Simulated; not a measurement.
# Simulated STM of Cu(111)-(2x1)-Pb surface alloy, part 3 of 3

Wanted: filled- and empty-state images of Cu(111)-(2x1)-Pb surface alloy.

Plane-wave DFT, PBE, built-in PAW (the session's first sound run).

So far, work function, upper face (eV): step 2 (relaxing the slab) 3.69; step 3 (images and spectra) 3.67.

## Step 4: The same run with other settings

Level of this step: plane-wave DFT, PBE, built-in PAW; Tersoff-Hamann images.

A run with a changed input: it repeats the earlier run that gave the images with kpoints.mp_grid.grid from [12, 30, 1] to [4, 7, 1]; its output block differs too.

input.yaml reads:

```yaml
crystal:
  lattice:
    - [5.1053109602, 0.0, 0.0]
    - [1.27632774, 2.2106644929, 0.0]
    - [0.0, 0.0, 23.7767034153]
  atoms:
    - { symbol: Cu, position: [0.0, 0.0, 0.3574927883] }
    - { symbol: Cu, position: [0.5, 0.0, 0.3574927883] }
    - { symbol: Cu, position: [0.16666667, 0.33333333, 0.4451514698] }
    - { symbol: Cu, position: [0.66666667, 0.33333333, 0.4451514698] }
    - { symbol: Cu, position: [0.3394790301, 0.6605209699, 0.5349270999] }
    - { symbol: Cu, position: [0.8340595522, 0.6659404478, 0.5314934946] }
    - { symbol: Cu, position: [-0.016934231, 0.016934231, 0.6168003986] }
    - { symbol: Pb, position: [0.4840705367, 0.0159294633, 0.673328258] }
kpoints:
  mp_grid: { grid: [4, 7, 1] }
hamiltonian:
  xc: pbe
scf:
  occupations: { method: fermi_dirac, width: 0.05 }
  convergence: { dr2_threshold: 1.0e-09 }
  n_extra_bands: 18
efield:
  axis: 3
  dipole_correction: true
  ramp_position: 0.97
  ramp_width: 0.06
output:
  band_densities: [{ e_range: [-0.4, 0] }, { e_range: [0, 0.4] }]
  write_potential: true
  write_density: true
  volumetric_format: npy
```

The run is started by

```console
$ dft run input.yaml --threads 4 --pin off --max-ram 6144MiB --backend cpu --events-out ev --progress --plain --runs-dir out
```

Numbers of over 12 decimals in the logs are rounded to 6 here.

What it wrote:

```text
[...]
Crystal: 8 atoms, lattice volume = 268.347 Å³
Basis set: ecut = 420 eV, 5317 PW (Γ)
Bands: 92, of which v1, the nominal top of the filled ones, is band 74 counted from 1 (73 counted from 0)
Symmetry: 1 space group operations
k-points: 15 of 28 (time reversal used)
[...]
SCF iter   1: F=—  HF=-58279.998516 eV  |F-HF|=—  |Δ(HF+E_count)|=         —  Δρ=3.61e-3  dr2=3.83e-1  ethr=1.77e-3  p=0.076 e·Å  D=5.12e-2 V/Å  ΔV_dip=-1.22 eV  dr2_dipole=1.44e-1  V_vac-E_F(+/−)=3.64/4.86 eV  ⟨swp⟩=7.9  Hψ=6282  notcnv=0  defer=103
[...]
SCF iter  12: F=-58279.984759 eV  HF=-58279.984759 eV  |F-HF|=3.49e-9  |Δ(HF+E_count)|=   5.46e-9  Δρ=6.68e-7  dr2=8.19e-10  ethr=1.00e-12  p=0.074 e·Å  D=4.99e-2 V/Å  ΔV_dip=-1.19 eV  dr2_dipole=3.63e-12  V_vac-E_F(+/−)=3.74/4.92 eV  ⟨swp⟩=13.6  Hψ=7841  notcnv=0
SCF 1 converged in 12 iterations: F = -58279.984759 eV  dr2 = 8.19e-10
[...]
SCF converged after 12 iterations
Free energy (F): -58279.984759 eV
[...]
Internal energy: -58279.961616 eV  (E = F + TS)
E sigma→0 (E₀):  -58279.973188 eV
Entropy (-TS):   -0.023142 eV (-2.893 meV/atom)
Fermi energy:    3.871893 eV
Dipole field:    D = 0.049900 V/Å  (p = 0.074001 e·Å, saw-weighted, corrected)
Work function:   Φ+ = 3.7357 eV   Φ− = 4.9222 eV
[...]
--- Band table (eV; the first three rows and the last of 15) ---
  k-point 0: bands = [... 70 lower, 2.4126, 2.5945, 2.9379, 2.9677, 3.9940, 4.1527, 4.9402, 5.3428, ... 14 higher]
  k-point 1: bands = [... 70 lower, 2.3622, 2.4192, 2.9852, 3.7644, 3.8901, 4.8304, 5.2970, 6.7822, ... 14 higher]
  k-point 2: bands = [... 70 lower, 2.3755, 2.8733, 3.7728, 3.9798, 4.8970, 5.4707, 6.8916, 7.6416, ... 14 higher]
  k-point 14: bands = [... 70 lower, 2.9834, 3.4304, 4.8750, 5.1914, 6.2622, 7.0015, 7.4830, 8.0069, ... 14 higher]
--- Band densities, each state counted as filled ---
  window                                       electrons  max residual (eV)  cut levels
  e_range: [-0.4, 0]                            0.785714             2.8e-6           0
  e_range: [0, 0.4]                             1.142857             8.3e-6           0
```

Elapsed: 10 s, on 4 threads of Intel Xeon at 2.60GHz (Ice Lake), shared host; peak memory 1.1 GiB; 39 s of CPU time.

| quantity | this run | earlier run | difference |
| --- | --- | --- | --- |
| work function, upper face (eV) | 3.736 | 3.666 | 0.070 |
| work function, lower face (eV) | 4.922 | 4.853 | 0.070 |
| dipole along the normal (e·Å) | 0.07400 | 0.07400 | -2.3e-6 |
| decay constant at -0.4 V (Å⁻¹) | 0.9952 | 1.037 | -0.041 |
| corrugation at -0.4 V, setpoint from 3 Å (Å) | 0.6505 | 0.7153 | -0.065 |
| decay constant at +0.4 V (Å⁻¹) | 0.9515 | 0.9535 | -0.0021 |
| corrugation at +0.4 V, setpoint from 3 Å (Å) | 0.6703 | 0.6915 | -0.021 |

What moves beyond 0.01 in its unit (for the dipole 0.5 % and 5e-5 e·Å, for corrugations under 0.1 Å a tenth of their size): work function, upper face (+0.0697 eV), work function, lower face (+0.0696 eV), corrugation at -0.4 V, setpoint from 3 Å (-0.0649 Å), decay constant at -0.4 V (-0.0414 Å⁻¹) and corrugation at +0.4 V, setpoint from 3 Å (-0.0212 Å).

The change shows in the results, which are not taken further.

## Step 5: A changed input

This step: plane-wave DFT, PBE, built-in PAW; Tersoff-Hamann images, but for the change named below.

Another changed input: it repeats the earlier run that gave the images with kpoints.mp_grid.grid from [12, 30, 1] to [4, 10, 1], kpoints.mp_grid.shift to [0.5, 0.5, 0.0] and hamiltonian.dispersion to d4; its output block differs too.

Changes to input.yaml since step 4:

```diff
@@ -15,5 +15,6 @@
 kpoints:
-  mp_grid: { grid: [4, 7, 1] }
+  mp_grid: { grid: [4, 10, 1], shift: [0.5, 0.5, 0.0] }
 hamiltonian:
   xc: pbe
+  dispersion: d4
 scf:
```

What it wrote:

```text
[...]
Crystal: 8 atoms, lattice volume = 268.347 Å³
Basis set: ecut = 420 eV, 5317 PW (Γ)
Bands: 92, of which v1, the nominal top of the filled ones, is band 74 counted from 1 (73 counted from 0)
Symmetry: 1 space group operations
k-points: 20 of 40 (time reversal used)
[...]
SCF iter   1: F=—  HF=-58283.440724 eV  |F-HF|=—  |Δ(HF+E_count)|=         —  Δρ=2.46e-3  dr2=4.52e-2  ethr=1.77e-3  p=0.076 e·Å  D=5.12e-2 V/Å  ΔV_dip=-1.22 eV  dr2_dipole=7.30e-3  V_vac-E_F(+/−)=3.65/4.87 eV  ⟨swp⟩=8.0  Hψ=8469  notcnv=0  defer=129
[...]
SCF iter  13: F=-58283.443745 eV  HF=-58283.443745 eV  |F-HF|=3.64e-11  |Δ(HF+E_count)|=   2.34e-9  Δρ=3.50e-7  dr2=3.63e-10  ethr=1.00e-12  p=0.076 e·Å  D=5.11e-2 V/Å  ΔV_dip=-1.22 eV  dr2_dipole=2.93e-13  V_vac-E_F(+/−)=3.69/4.91 eV  ⟨swp⟩=14.1  Hψ=8307  notcnv=0
SCF 1 converged in 13 iterations: F = -58283.443745 eV  dr2 = 3.63e-10
[...]
SCF converged after 13 iterations
Free energy (F): -58283.443745 eV
[...]
Internal energy: -58283.413271 eV  (E = F + TS)
E sigma→0 (E₀):  -58283.428508 eV
Entropy (-TS):   -0.030475 eV (-3.809 meV/atom)
Fermi energy:    3.893088 eV
Dipole field:    D = 0.051134 V/Å  (p = 0.075831 e·Å, saw-weighted, corrected)
Work function:   Φ+ = 3.6920 eV   Φ− = 4.9079 eV
[...]
--- Band table (eV; the first three rows and the last of 20) ---
  k-point 0: bands = [... 70 lower, 2.4233, 2.5875, 2.8198, 3.1822, 3.8386, 4.2436, 4.8638, 5.9160, ... 14 higher]
  k-point 1: bands = [... 70 lower, 2.4413, 2.4700, 3.6614, 3.7504, 4.8471, 5.1078, 5.7534, 6.2137, ... 14 higher]
  k-point 2: bands = [... 70 lower, 2.4361, 2.9187, 4.0107, 4.7008, 5.1613, 6.2504, 6.5852, 7.7691, ... 14 higher]
  k-point 19: bands = [... 70 lower, 2.2295, 2.2762, 2.3657, 2.3833, 2.7865, 3.7385, 4.7945, 6.0540, ... 14 higher]
--- Band densities, each state counted as filled ---
  window                                       electrons  max residual (eV)  cut levels
  e_range: [-0.4, 0]                            1.400000             2.0e-6           0
  e_range: [0, 0.4]                             1.100000             4.8e-5           0
```

Elapsed: 14 s, on 4 threads; peak memory 1.1 GiB; 54 s of CPU time.

| quantity | this run | earlier run | difference |
| --- | --- | --- | --- |
| work function, upper face (eV) | 3.692 | 3.666 | 0.026 |
| work function, lower face (eV) | 4.908 | 4.853 | 0.055 |
| dipole along the normal (e·Å) | 0.07583 | 0.07400 | 0.0018 |
| decay constant at -0.4 V (Å⁻¹) | 1.069 | 1.037 | 0.033 |
| corrugation at -0.4 V, setpoint from 3 Å (Å) | 1.075 | 0.7153 | 0.36 |
| decay constant at +0.4 V (Å⁻¹) | 0.9321 | 0.9535 | -0.021 |
| corrugation at +0.4 V, setpoint from 3 Å (Å) | 0.4684 | 0.6915 | -0.22 |

What moves beyond 0.01 in its unit (for the dipole 0.5 % and 5e-5 e·Å, for corrugations under 0.1 Å a tenth of their size): corrugation at -0.4 V, setpoint from 3 Å (+0.359 Å), corrugation at +0.4 V, setpoint from 3 Å (-0.223 Å), work function, lower face (+0.0552 eV), dipole along the normal (+0.00183 e·Å) and decay constant at -0.4 V (+0.0327 Å⁻¹), among others.

The change shows in the results, which are not taken further.

## Step 6: Results

```yaml
work_function: 3.67 eV
filled_states_sample_bias_minus_0p05_v_setpoint_the_mean_density_at_3_a: corrugation 0.71 Å, highest over Pb
filled_states_sample_bias_minus_0p05_v_setpoint_the_mean_density_at_4p5_a: corrugation 0.25 Å, highest over Pb
filled_states_sample_bias_minus_0p4_v_setpoint_the_mean_density_at_3_a: corrugation 0.72 Å, highest over Pb
filled_states_sample_bias_minus_0p4_v_setpoint_the_mean_density_at_4p5_a: corrugation 0.29 Å, highest over Pb
filled_states_sample_bias_minus_1p2_v_setpoint_the_mean_density_at_3_a: corrugation 0.71 Å, highest over Pb
filled_states_sample_bias_minus_1p2_v_setpoint_the_mean_density_at_4p5_a: corrugation 0.30 Å, highest over Pb
empty_states_sample_bias_plus_0p05_v_setpoint_the_mean_density_at_3_a: corrugation 0.99 Å, highest over Pb
empty_states_sample_bias_plus_0p05_v_setpoint_the_mean_density_at_4p5_a: corrugation 0.43 Å, highest over Pb
empty_states_sample_bias_plus_0p4_v_setpoint_the_mean_density_at_3_a: corrugation 0.69 Å, highest over Pb
empty_states_sample_bias_plus_0p4_v_setpoint_the_mean_density_at_4p5_a: corrugation 0.24 Å, highest over Pb
empty_states_sample_bias_plus_1p2_v_setpoint_the_mean_density_at_3_a: corrugation 0.71 Å, highest over Pb
empty_states_sample_bias_plus_1p2_v_setpoint_the_mean_density_at_4p5_a: corrugation 0.25 Å, highest over Pb
```

What this shows: The bright spots lie over Pb in the filled states and over Pb in the empty states, with corrugations from 0.24 to 0.99 Å. Between 3 and 5 Å the density falls as exp(−2κz) with κ from 0.91 to 1.07 Å⁻¹, so the current drops by a factor of 6.2 to 8.5 per ångström. Windows of 0.1 eV or less hold few states of the mesh, so their images are sensitive to sampling. The Tersoff-Hamann model takes an s-wave tip and leaves out forces between tip and sample. The in-plane cell was held at the value typed in, not relaxed. Spin-orbit coupling is left out, which matters for the bands of elements this heavy.

[Logs are printed without paths, hosts, clocks, repeated set-up lines and the standing remarks that a program may print on its own settings, such as how far it seeks lower states.]

[Hosts, paths, dates, database ids (printed as entryN), source tags and the programs' standing remarks are cut or masked in the printed files.]
